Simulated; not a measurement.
## Cr(100) / 5.25 Å vacuum / Cr(100) under bias

How far does the current of Cr(100) / 5.25 Å vacuum / Cr(100) stay linear?

Program: an electronic-structure code. Level of theory: plane-wave DFT, PBE, PAW files; density and current solved under bias between two reservoirs (Landauer), atoms on ideal sites; PAW set soft_1. Results are calculated unless marked as measured.

## (1) The starting structure

The cell holds 34 atoms: 34 Cr. Cell: a = 2.884 Å, b = 2.884 Å, c = 65.392 Å, α = 90.0°, β = 90.0°, γ = 90.0°. It derives from Cr. Regions: left lead, 17 atoms (17 Cr); right lead, 17 atoms (17 Cr). Vacuum lies along c.

## (2) The bias sweep

The density is solved on a 7×7 mesh with one point along the slab's normal, since vacuum closes the cell; the transmission takes a finer 20×20 mesh, because tunnelling weighs small parts of the zone. The current is taken at 300 K, and the energy step of 0.036 eV resolves that Fermi function; the density is filled with the wider smearing of 0.1 eV, which the coarser mesh needs. The outer part of each lead acts as a reservoir.

a

The input, input.yaml:

```yaml
crystal:
  lattice:
    - [2.8839, 0.0, 0.0]
    - [0.0, 2.8839, 0.0]
    - [0.0, 0.0, 65.3924]
  atoms:
    - { symbol: Cr, position: [0.0, 0.0, 0.1070460787] }
    - { symbol: Cr, position: [0.5, 0.5, 0.1290968064] }
    - { symbol: Cr, position: [0.0, 0.0, 0.151147534] }
    - { symbol: Cr, position: [0.5, 0.5, 0.1731982616] }
    - { symbol: Cr, position: [0.0, 0.0, 0.1952489892] }
    - { symbol: Cr, position: [0.5, 0.5, 0.2172997168] }
    - { symbol: Cr, position: [0.0, 0.0, 0.2393504444] }
    - { symbol: Cr, position: [0.5, 0.5, 0.261401172] }
    - { symbol: Cr, position: [0.0, 0.0, 0.2834518996] }
    - { symbol: Cr, position: [0.5, 0.5, 0.3055026272] }
    - { symbol: Cr, position: [0.0, 0.0, 0.3275533548] }
    - { symbol: Cr, position: [0.5, 0.5, 0.3496040824] }
    - { symbol: Cr, position: [0.0, 0.0, 0.37165481] }
    - { symbol: Cr, position: [0.5, 0.5, 0.3937055376] }
    - { symbol: Cr, position: [0.0, 0.0, 0.4157562653] }
    - { symbol: Cr, position: [0.5, 0.5, 0.4378069929] }
    - { symbol: Cr, position: [0.0, 0.0, 0.4598577205] }
    - { symbol: Cr, position: [0.0, 0.0, 0.5401422795] }
    - { symbol: Cr, position: [0.5, 0.5, 0.5621930071] }
    - { symbol: Cr, position: [0.0, 0.0, 0.5842437347] }
    - { symbol: Cr, position: [0.5, 0.5, 0.6062944624] }
    - { symbol: Cr, position: [0.0, 0.0, 0.62834519] }
    - { symbol: Cr, position: [0.5, 0.5, 0.6503959176] }
    - { symbol: Cr, position: [0.0, 0.0, 0.6724466452] }
    - { symbol: Cr, position: [0.5, 0.5, 0.6944973728] }
    - { symbol: Cr, position: [0.0, 0.0, 0.7165481004] }
    - { symbol: Cr, position: [0.5, 0.5, 0.738598828] }
    - { symbol: Cr, position: [0.0, 0.0, 0.7606495556] }
    - { symbol: Cr, position: [0.5, 0.5, 0.7827002832] }
    - { symbol: Cr, position: [0.0, 0.0, 0.8047510108] }
    - { symbol: Cr, position: [0.5, 0.5, 0.8268017384] }
    - { symbol: Cr, position: [0.0, 0.0, 0.848852466] }
    - { symbol: Cr, position: [0.5, 0.5, 0.8709031936] }
    - { symbol: Cr, position: [0.0, 0.0, 0.8929539213] }
kpoints:
  mp_grid: { grid: [7, 7, 1] }
hamiltonian:
  xc: pbe
  pseudopotentials: { kind: paw, paw: { folder: soft_1 } }
scf:
  occupations: { method: fermi_dirac, width: 0.1 }
  max_iter: 80
output:
  current_voltage:
    leads: [[7, 9], [24, 26]]
    bias: [0.3, 0.6, 1.0, 1.5, 2.0]
    kmesh: [20, 20]
    de: 0.036
    electrode_ends: [16, 17]
  write_potential: true
  write_density: true
  volumetric_format: npy
  elf: true
```

Run with:

```console
> dft run input.yaml --threads 8 --pin off --max-ram 15360MiB --backend cpu --events-out ev --progress --plain --runs-dir out
```

Numbers of over 12 decimals in the logs are rounded to 6 here.

What it wrote:

```text
Engine: dft, aarch64-unknown-linux-gnu
Pseudopotentials: kind: paw
Pseudopotential: Cr, paw, valence charge 14, recommended cutoff 420 eV (normal), soft_1/Cr.paw
Functional definition: PBE
  parameter kappa = 0.804
  parameter beta = 0.066725
  exchange = pbe_x(kappa = kappa, mu = beta*pi^2/3)
  correlation = pbe_c(beta = beta)
Crystal: 34 atoms, lattice volume = 543.861 Å³
Basis set: ecut = 420 eV, 10567 PW (Γ)
Bands: 286, of which v1, the nominal top of the filled ones, is band 238 counted from 1 (237 counted from 0)
Symmetry: 16 space group operations
Space group: P4/mmm (ITA 123), of the structure as read, at distance tolerance 8.2e-5 Å
k-points: 10 of 49
Non-local potential: Cr, projectors of the file, l = 0: 3, l = 1: 2, l = 2: 3, l = 3: 1
PAW form: soft (Blöchl's): semilocal exchange-correlation on the pseudo side does not see the compensation charge
PAW one-centre angular grid: Cr, 590 points (default); XC on 64 Gauss nodes
Initial density: superposition of atomic densities (neutral atoms: chi_scale 0, normalization atom)
Initial wavefunctions: pseudopotential atomic-orbital guess
Functional: x = pbe(κ = 0.804, μ = 0.219515), c = pbe(β = 0.066725)
SCF iter   1: F=—  HF=-114900.499375 eV  |F-HF|=—  |Δ(HF+E_count)|=         —  Δρ=2.28e-1  dr2=1.10e3  ethr=3.10e-3  ⟨swp⟩=8.1  Hψ=11856  notcnv=0
preconditioner: auto → LDOS  [metal: Δε(μ)=0.015 eV  Ē_g=4.260 eV  σ=0.100 eV  W_gap=0.04  n_scr=186 (ndim 8)  ℏωp=22.7 eV  f_vac=0.212  D(μ)=29.15/eV (n_scr^D=288)  β→1.0]
SCF iter   2: F=—  HF=-115035.249240 eV  |F-HF|=—  |Δ(HF+E_count)|=    1.35e2  Δρ=4.62e-1  dr2=3.13e3  ethr=3.10e-3  ⟨swp⟩=13.1  Hψ=17851  notcnv=0  defer=4  recentre
SCF iter   3: F=—  HF=-114840.145186 eV  |F-HF|=—  |Δ(HF+E_count)|=    1.95e2  Δρ=9.33e-2  dr2=2.37e2  ethr=3.10e-3  ⟨swp⟩=6.5  Hψ=10726  notcnv=0  defer=1
SCF iter   4: F=—  HF=-114835.960844 eV  |F-HF|=—  |Δ(HF+E_count)|=    4.18e0  Δρ=3.48e-2  dr2=1.16e1  ethr=3.10e-3  ⟨swp⟩=8.7  Hψ=8839  notcnv=0  defer=6
SCF iter   5: F=—  HF=-114835.090142 eV  |F-HF|=—  |Δ(HF+E_count)|=   8.71e-1  Δρ=1.40e-2  dr2=1.26e1  ethr=2.44e-3  ⟨swp⟩=4.7  Hψ=5618  notcnv=0  defer=4
SCF iter   6: F=—  HF=-114835.138464 eV  |F-HF|=—  |Δ(HF+E_count)|=   4.83e-2  Δρ=1.50e-2  dr2=4.25e0  ethr=2.44e-3  ⟨swp⟩=4.8  Hψ=4799  notcnv=0  defer=1
SCF iter   7: F=—  HF=-114835.032952 eV  |F-HF|=—  |Δ(HF+E_count)|=   1.06e-1  Δρ=5.16e-3  dr2=1.77e0  ethr=8.92e-4  ⟨swp⟩=5.4  Hψ=5039  notcnv=0  defer=7
SCF iter   8: F=—  HF=-114835.034552 eV  |F-HF|=—  |Δ(HF+E_count)|=   1.60e-3  Δρ=2.81e-3  dr2=4.25e-1  ethr=3.73e-4  ⟨swp⟩=2.4  Hψ=3656  notcnv=0
SCF iter   9: F=—  HF=-114835.036293 eV  |F-HF|=—  |Δ(HF+E_count)|=   1.74e-3  Δρ=1.23e-3  dr2=2.76e-2  ethr=8.93e-5  ⟨swp⟩=2.1  Hψ=3465  notcnv=0  defer=1
SCF iter  10: F=—  HF=-114835.039967 eV  |F-HF|=—  |Δ(HF+E_count)|=   3.67e-3  Δρ=1.39e-3  dr2=4.90e-2  ethr=5.80e-6  ⟨swp⟩=2.5  Hψ=3941  notcnv=0  defer=2
SCF iter  11: F=—  HF=-114835.040043 eV  |F-HF|=—  |Δ(HF+E_count)|=   7.58e-5  Δρ=6.70e-4  dr2=2.08e-2  ethr=5.80e-6  ⟨swp⟩=1.6  Hψ=3235  notcnv=0
SCF iter  12: F=—  HF=-114835.040093 eV  |F-HF|=—  |Δ(HF+E_count)|=   5.08e-5  Δρ=2.67e-4  dr2=7.56e-4  ethr=4.37e-6  ⟨swp⟩=1.7  Hψ=3056  notcnv=0
SCF iter  13: F=—  HF=-114835.040055 eV  |F-HF|=—  |Δ(HF+E_count)|=   3.85e-5  Δρ=1.02e-4  dr2=7.74e-5  ethr=1.59e-7  ⟨swp⟩=2.8  Hψ=4232  notcnv=0
SCF iter  14: F=—  HF=-114835.039633 eV  |F-HF|=—  |Δ(HF+E_count)|=   4.22e-4  Δρ=2.84e-5  dr2=1.70e-5  ethr=1.63e-8  ⟨swp⟩=3.2  Hψ=4574  notcnv=0
SCF iter  15: F=—  HF=-114835.039633 eV  |F-HF|=—  |Δ(HF+E_count)|=   3.10e-7  Δρ=1.49e-5  dr2=6.33e-6  ethr=3.57e-9  ⟨swp⟩=2.4  Hψ=4115  notcnv=0
SCF iter  16: F=—  HF=-114835.039634 eV  |F-HF|=—  |Δ(HF+E_count)|=   1.39e-7  Δρ=9.24e-6  dr2=1.34e-6  ethr=1.33e-9  ⟨swp⟩=2.2  Hψ=3838  notcnv=0
SCF iter  17: F=—  HF=-114835.039634 eV  |F-HF|=—  |Δ(HF+E_count)|=   2.00e-8  Δρ=4.98e-6  dr2=7.22e-7  ethr=2.81e-10  ⟨swp⟩=3.2  Hψ=4270  notcnv=0
SCF iter  18: F=—  HF=-114835.039634 eV  |F-HF|=—  |Δ(HF+E_count)|=   4.66e-9  Δρ=1.80e-6  dr2=1.31e-7  ethr=1.52e-10  ⟨swp⟩=1.9  Hψ=3436  notcnv=0
SCF iter  19: F=-114835.039634 eV  HF=-114835.039634 eV  |F-HF|=2.84e-8  |Δ(HF+E_count)|=   1.18e-8  Δρ=1.27e-6  dr2=3.27e-8  ethr=2.10e-11  ⟨swp⟩=12.6  Hψ=8066  notcnv=0
SCF 1 converged in 19 iterations: F = -114835.039634 eV  dr2 = 3.27e-8
  greatest PAW one-centre occupation: 1.000 electrons in one spin orbital (limit 2), on the Cr atom at site 21 (counted from 0), in its partial waves of l = 0
bias +0 V, iteration  1: dr2 7.11e-3 eV, mean Fermi level 13.0093 eV
bias +0 V, iteration  2: dr2 3.94e-3 eV, mean Fermi level 13.0127 eV
bias +0 V, iteration  3: dr2 9.82e-4 eV, mean Fermi level 13.0104 eV
bias +0 V, iteration  4: dr2 2.23e-4 eV, mean Fermi level 13.0108 eV
bias +0 V, iteration  5: dr2 7.85e-6 eV, mean Fermi level 13.0112 eV
bias +0 V, iteration  6: dr2 5.33e-7 eV, mean Fermi level 13.0113 eV
bias +0 V, iteration  7: dr2 2.33e-7 eV, mean Fermi level 13.0113 eV
bias +0 V, iteration  8: dr2 3.80e-8 eV, mean Fermi level 13.0114 eV
bias +0.3 V, iteration  1: dr2 4.25e2 eV, mean Fermi level 13.0083 eV
bias +0.3 V, iteration  2: dr2 7.89e1 eV, mean Fermi level 13.0148 eV
bias +0.3 V, iteration  3: dr2 4.67e0 eV, mean Fermi level 13.0065 eV
bias +0.3 V, iteration  4: dr2 1.23e-1 eV, mean Fermi level 13.0151 eV
bias +0.3 V, iteration  5: dr2 2.86e-2 eV, mean Fermi level 13.0139 eV
bias +0.3 V, iteration  6: dr2 5.79e-3 eV, mean Fermi level 13.0134 eV
bias +0.3 V, iteration  7: dr2 4.64e-4 eV, mean Fermi level 13.0135 eV
bias +0.3 V, iteration  8: dr2 2.03e-5 eV, mean Fermi level 13.0135 eV
bias +0.3 V, iteration  9: dr2 8.32e-6 eV, mean Fermi level 13.0135 eV
bias +0.3 V, iteration 10: dr2 1.10e-6 eV, mean Fermi level 13.0135 eV
bias +0.3 V, iteration 11: dr2 1.98e-7 eV, mean Fermi level 13.0135 eV
bias +0.3 V, iteration 12: dr2 9.99e-8 eV, mean Fermi level 13.0135 eV
bias +0.6 V, iteration  1: dr2 2.67e-1 eV, mean Fermi level 13.0167 eV
bias +0.6 V, iteration  2: dr2 3.02e-2 eV, mean Fermi level 13.0173 eV
bias +0.6 V, iteration  3: dr2 1.23e-2 eV, mean Fermi level 13.0167 eV
bias +0.6 V, iteration  4: dr2 1.31e-3 eV, mean Fermi level 13.0169 eV
bias +0.6 V, iteration  5: dr2 1.31e-4 eV, mean Fermi level 13.0169 eV
bias +0.6 V, iteration  6: dr2 3.27e-5 eV, mean Fermi level 13.0169 eV
bias +0.6 V, iteration  7: dr2 1.95e-5 eV, mean Fermi level 13.0169 eV
bias +0.6 V, iteration  8: dr2 6.78e-6 eV, mean Fermi level 13.0169 eV
bias +0.6 V, iteration  9: dr2 1.51e-6 eV, mean Fermi level 13.0169 eV
bias +0.6 V, iteration 10: dr2 2.55e-7 eV, mean Fermi level 13.0169 eV
bias +0.6 V, iteration 11: dr2 2.52e-8 eV, mean Fermi level 13.0169 eV
bias +1 V, iteration  1: dr2 9.49e-2 eV, mean Fermi level 13.0190 eV
bias +1 V, iteration  2: dr2 2.52e-2 eV, mean Fermi level 13.0195 eV
bias +1 V, iteration  3: dr2 7.22e-3 eV, mean Fermi level 13.0192 eV
bias +1 V, iteration  4: dr2 2.59e-3 eV, mean Fermi level 13.0190 eV
bias +1 V, iteration  5: dr2 3.52e-4 eV, mean Fermi level 13.0188 eV
bias +1 V, iteration  6: dr2 9.16e-5 eV, mean Fermi level 13.0187 eV
bias +1 V, iteration  7: dr2 3.27e-5 eV, mean Fermi level 13.0187 eV
bias +1 V, iteration  8: dr2 3.91e-6 eV, mean Fermi level 13.0188 eV
bias +1 V, iteration  9: dr2 9.87e-7 eV, mean Fermi level 13.0188 eV
[...]
bias +2 V, iteration  4: dr2 2.03e-2 eV, mean Fermi level 13.0257 eV
bias +2 V, iteration  5: dr2 1.78e-3 eV, mean Fermi level 13.0254 eV
bias +2 V, iteration  6: dr2 1.97e-3 eV, mean Fermi level 13.0253 eV
bias +2 V, iteration  7: dr2 2.97e-4 eV, mean Fermi level 13.0254 eV
bias +2 V, iteration  8: dr2 1.19e-4 eV, mean Fermi level 13.0255 eV
bias +2 V, iteration  9: dr2 3.92e-5 eV, mean Fermi level 13.0254 eV
bias +2 V, iteration 10: dr2 9.82e-6 eV, mean Fermi level 13.0254 eV
bias +2 V, iteration 11: dr2 1.83e-6 eV, mean Fermi level 13.0254 eV
bias +2 V, iteration 12: dr2 4.04e-7 eV, mean Fermi level 13.0254 eV
bias +2 V, iteration 13: dr2 1.71e-7 eV, mean Fermi level 13.0254 eV
bias +2 V, iteration 14: dr2 1.07e-7 eV, mean Fermi level 13.0254 eV
bias +2 V, iteration 15: dr2 1.33e-8 eV, mean Fermi level 13.0254 eV
transmission: 198 of 1914 steps passed
transmission: 385 of 1914 steps passed
[...]
transmission: 1914 of 1914 steps passed
WARN: The output density's exchange-correlation potential varies sharply where the density is thin. Do not read a vacuum level from v_tot or v_xc, or from such a field of the output density. On a cell that repeats whose density bears no net charge and no dipole along the vacuum's axis use v_es (v_loc + v_h of the components); under efield.dipole_correction with no amplitude use v_es + v_field, which holds any externa [...]
SCF converged after 19 iterations
Free energy (F): -114835.039634 eV
Harris-Foulkes:  -114835.039634 eV  (|F-HF|=2.84e-8)
Internal energy: -114833.814676 eV  (E = F + TS)
E sigma→0 (E₀):  -114834.427155 eV
Entropy (-TS):   -1.224958 eV (-36.028 meV/atom)
Fermi energy:    13.009633 eV
--- Per-component energies (eV) ---
  E_band       = -7920.918906
  E_kinetic    = 10260.868326
  E_local      = -822039.425064  (includes V_loc(G=0)·N_el)
  E_nonlocal   = 1430.129999
  E_hartree    = 408299.815840
  E_xc         = -3934.310245
  E_vxc        = -5006.963738  (∫ρ·V_xc dr)
  E_paw        = -41426.284571  (= ΣΔE_a)
  E_vpaw       = -9165.014051  (= ΣTr[D̂ρ^β])
  E_aug_tail   = 0.029928  (compensation charges beyond the density's cutoff)
  E_ewald      = 332575.361111
  E_smearing   = -1.224958  (= −TS)
  E_closure    = -0.000000  (closes the sum)
  Σ components = -114835.039634   (vs F -114835.039634, Δ=0.00e0)
--- Band table (eV; the first three rows and the last of 10) ---
  k-point 0: bands = [... 234 lower, 12.7336, 12.7561, 12.7562, 12.7724, 12.7724, 12.7726, 12.7726, 12.8320, ... 44 higher]
  k-point 1: bands = [... 234 lower, 12.9089, 13.0130, 13.0131, 13.0176, 13.0185, 13.0275, 13.0275, 13.0911, ... 44 higher]
  k-point 2: bands = [... 234 lower, 12.9389, 12.9389, 12.9397, 12.9398, 13.1093, 13.1113, 13.2771, 13.2772, ... 44 higher]
  k-point 9: bands = [... 234 lower, 13.9064, 13.9129, 13.9208, 13.9208, 13.9209, 13.9217, 13.9291, 13.9337, ... 44 higher]
--- Current–voltage curve ---
  leads      : [7, 9] from 7.00 to 30.07 and [24, 26] from 35.32 to 58.39 Å, reservoirs outside 21.68 and 43.71
  electrodes : end at 30.07 and 35.32 Å
  density    : 596 bands, filled at a thermal energy of 1.000e-1 eV; current at 300 K
  bias (V)   current (A)   every other point   every other energy   edges, levels   drop (V)   electrons moved   misfit (meV)   iterations
        +0      0.0000e0            0.0000e0             0.0000e0        0.0000e0     +0.000            0.00e0           27.4   8
      +0.3     2.3043e-6           2.4247e-6            2.2902e-6       3.4697e-8     +0.279           2.11e-3           30.3   12
      +0.6     3.3487e-6           3.2272e-6            3.3626e-6       9.0567e-8     +0.568           4.97e-3           30.9   11
        +1     5.1314e-6           4.5856e-6            5.1991e-6       1.1770e-7     +0.952           1.03e-2           35.9   12
      +1.5     7.6320e-6           7.1803e-6            7.5640e-6       2.5113e-7     +1.417           2.16e-2           42.2   14
        +2     9.7224e-6           8.7327e-6            9.7206e-6       3.4232e-7     +1.896           3.20e-2           47.6   15
  At 0 V the conductance is 9.2778e-6 S, 1.1155e14 S/m².
```

The job ended after 39 min (8 threads of Arm Neoverse V2, shared host; peak memory 10 GiB).

This run has no spin polarisation, although Cr can carry a moment.

Numbers from this step:

| Quantity | Value |
| --- | --- |
| free energy | -114835.0396 eV |
| energy at zero smearing | -114834.4272 eV |
| Fermi energy | 13.01 eV |
| conductance at 0 V | 1.12e14 S/m² |
| conductance at 0 V per cell | 0.1197 G₀ |
| current at 0.3 V | 2.30e-6 A |
| voltage drop at 0.3 V | 0.2794 V |
| current at 0.6 V | 3.35e-6 A |
| voltage drop at 0.6 V | 0.5681 V |
| current at 1 V | 5.13e-6 A |
| voltage drop at 1 V | 0.9522 V |
| current at 1.5 V | 7.63e-6 A |
| voltage drop at 1.5 V | 1.417 V |
| current at 2 V | 9.72e-6 A |
| voltage drop at 2 V | 1.896 V |
| cell area | 8.317 Å² |

Cell area 8.317 Å². Table of current through one cell, I by bias:

```
bias (V)  current through one cell, I (μA)
   0.000                                 0
   0.300                              2.30
   0.600                              3.35
   1.000                              5.13
   1.500                              7.63
   2.000                              9.72
```

Curves for up to five of the biases; the window between the two Fermi levels is ±V/2. The transmission per spin, zone mean by energy, zero at the mean Fermi level; read off at these points:

```
energy (eV)     0 V   0.3 V   0.6 V    1.5 V      2 V
      -1.26       -       -       -        -  0.00159
      -1.15       -       -       -        -  0.00283
      -1.04       -       -       -  0.00474  0.00236
      -0.97       -       -       -  0.00898  0.00227
      -0.86       -       -       -   0.0193  0.00367
      -0.76       -       -       -   0.0179  0.00995
      -0.65       -       -       -   0.0351   0.0240
      -0.54       -       -  0.0518   0.0357   0.0298
      -0.47       -       -  0.0491   0.0772   0.0434
      -0.36       -  0.0394  0.0516   0.0902   0.0885
      -0.25  0.0790  0.0648  0.0455   0.0850    0.147
      -0.14   0.123  0.0551  0.0753   0.0795    0.129
      -0.11   0.137  0.0680  0.0604   0.0722   0.0981
      -0.04   0.112  0.0975  0.0406   0.0773   0.0935
       0.00   0.116   0.105  0.0512   0.0565   0.0899
       0.04   0.122   0.111  0.0648   0.0645   0.0792
       0.14   0.188   0.130  0.0977   0.0615   0.0353
       0.25   0.171   0.147   0.116   0.0648   0.0284
       0.36       -   0.175   0.137   0.0338   0.0424
       0.47       -       -   0.165   0.0560   0.0619
       0.54       -       -   0.147   0.0705   0.0786
       0.65       -       -       -   0.0787   0.0732
       0.76       -       -       -   0.0878   0.0789
       0.86       -       -       -   0.0980    0.104
       0.97       -       -       -    0.112    0.112
       1.04       -       -       -    0.107    0.113
       1.15       -       -       -        -    0.127
       1.26       -       -       -        -    0.124
```

The open channels of the leads at 0 V, zone mean by energy, zero at the Fermi level:

```
energy (eV)  channels left  channels right
     -0.288           1.22            1.22
     -0.252           1.24            1.24
     -0.216           1.25            1.25
     -0.180           1.24            1.24
     -0.144           1.25            1.25
     -0.108           1.27            1.27
     -0.072           1.30            1.30
     -0.036           1.29            1.29
      0.000           1.34            1.34
      0.036           1.34            1.34
      0.072           1.34            1.34
      0.108           1.40            1.40
      0.144           1.50            1.50
      0.180           1.50            1.50
      0.216           1.49            1.49
      0.252           1.56            1.56
      0.288           1.57            1.57
```

The Hartree potential energy less that at 0 V, planar mean (0.3 V) oscillates, so the rows of the table below give means over windows of 5 Å about each position, cut where the curve ends. Its maxima inside the range that stand out by 2 % of the span (Å: eV): 5.8: 0.155, 30.3: 0.145, 36.8: -0.129. Its minima: 29.0: 0.120, 35.1: -0.143, 59.4: -0.151.

Hartree potential energy less that at 0 V, planar mean against z; means over each step:

```
z (Å)  0.3 V (eV)  0.6 V (eV)  1 V (eV)  1.5 V (eV)  2 V (eV)
    0      0.0395      0.0811     0.135       0.203     0.277
    5       0.133       0.268     0.446       0.667     0.893
   10       0.152       0.305     0.507       0.758      1.01
   15       0.149       0.300     0.501       0.750      1.00
   20       0.144       0.294     0.491       0.727     0.976
   25       0.137       0.280     0.468       0.705     0.938
   30      0.0981       0.197     0.339       0.560     0.746
   35      -0.109      -0.232    -0.384      -0.619    -0.848
   40      -0.135      -0.275    -0.458      -0.682    -0.914
   45      -0.138      -0.279    -0.470      -0.703    -0.941
   50      -0.143      -0.288    -0.483      -0.727    -0.969
   55      -0.147      -0.294    -0.492      -0.741    -0.985
   60      -0.135      -0.269    -0.449      -0.675    -0.895
   65     -0.0451     -0.0883    -0.148      -0.219    -0.287
```

ELF in the ca plane at fractional y = 0.000, with atoms of Cr within 0.2 Å of it. It is the smooth field of the valence electrons, not physical close to the nuclei.

Ten even steps from '0' (0.00) to '9' (0.88), each cell a mean:
```
62241388622414886234148852342488610000000000
32453234324532343245324432452244310100000000
23554311245543112455431124454321112110000000
45545543455455434544554345445543333211000000
34555422345554223455542234444432222211000000
22454222224532222355322223453222211110000000
52342367523423674234236642342467510000000000
72231499722314996223149962231599610000000000
```
Columns run along c (16.0 Å, from fractional 0.72 to 0.97 of the cell), rows up along a (2.9 Å). Atoms in or near the plane, at fractional coordinates: Cr at (0.76, 0.00), Cr at (0.80, 0.00), Cr at (0.85, 0.00), Cr at (0.89, 0.00).

Valence density in the ca plane at fractional y = 0.000, with atoms of Cr within 0.2 Å of it. It is the smooth field of the valence electrons, not physical close to the nuclei.

Ten steps, logarithmic in the rise over the least value, from '0' (0 e/Å³) to '9' (19 e/Å³), each cell a mean:
```
74212589732125897321258973112689620000000000
42212356422123564221235642112456410000000000
22111222221112222211222222112222110000000000
11111111111111111111111111111111100000000000
21111222211112222111122221111221100000000000
32112234321122343211224432112244210000000000
63212478632124786321247762112577520000000000
84212699842126997321269973113799720000000000
```
Columns run along c (16.0 Å, from fractional 0.72 to 0.97 of the cell), rows up along a (2.9 Å). Atoms in or near the plane, at fractional coordinates: Cr at (0.76, 0.00), Cr at (0.80, 0.00), Cr at (0.85, 0.00), Cr at (0.89, 0.00).

(Continued in part 2 of 2.)

[Logs are printed without paths, hosts, clocks, repeated set-up lines and the standing remarks that a program may print on its own settings, such as how far it seeks lower states.]

[Hosts, paths, dates, database ids (printed as entryN), source tags and the programs' standing remarks are cut or masked in the printed files.]
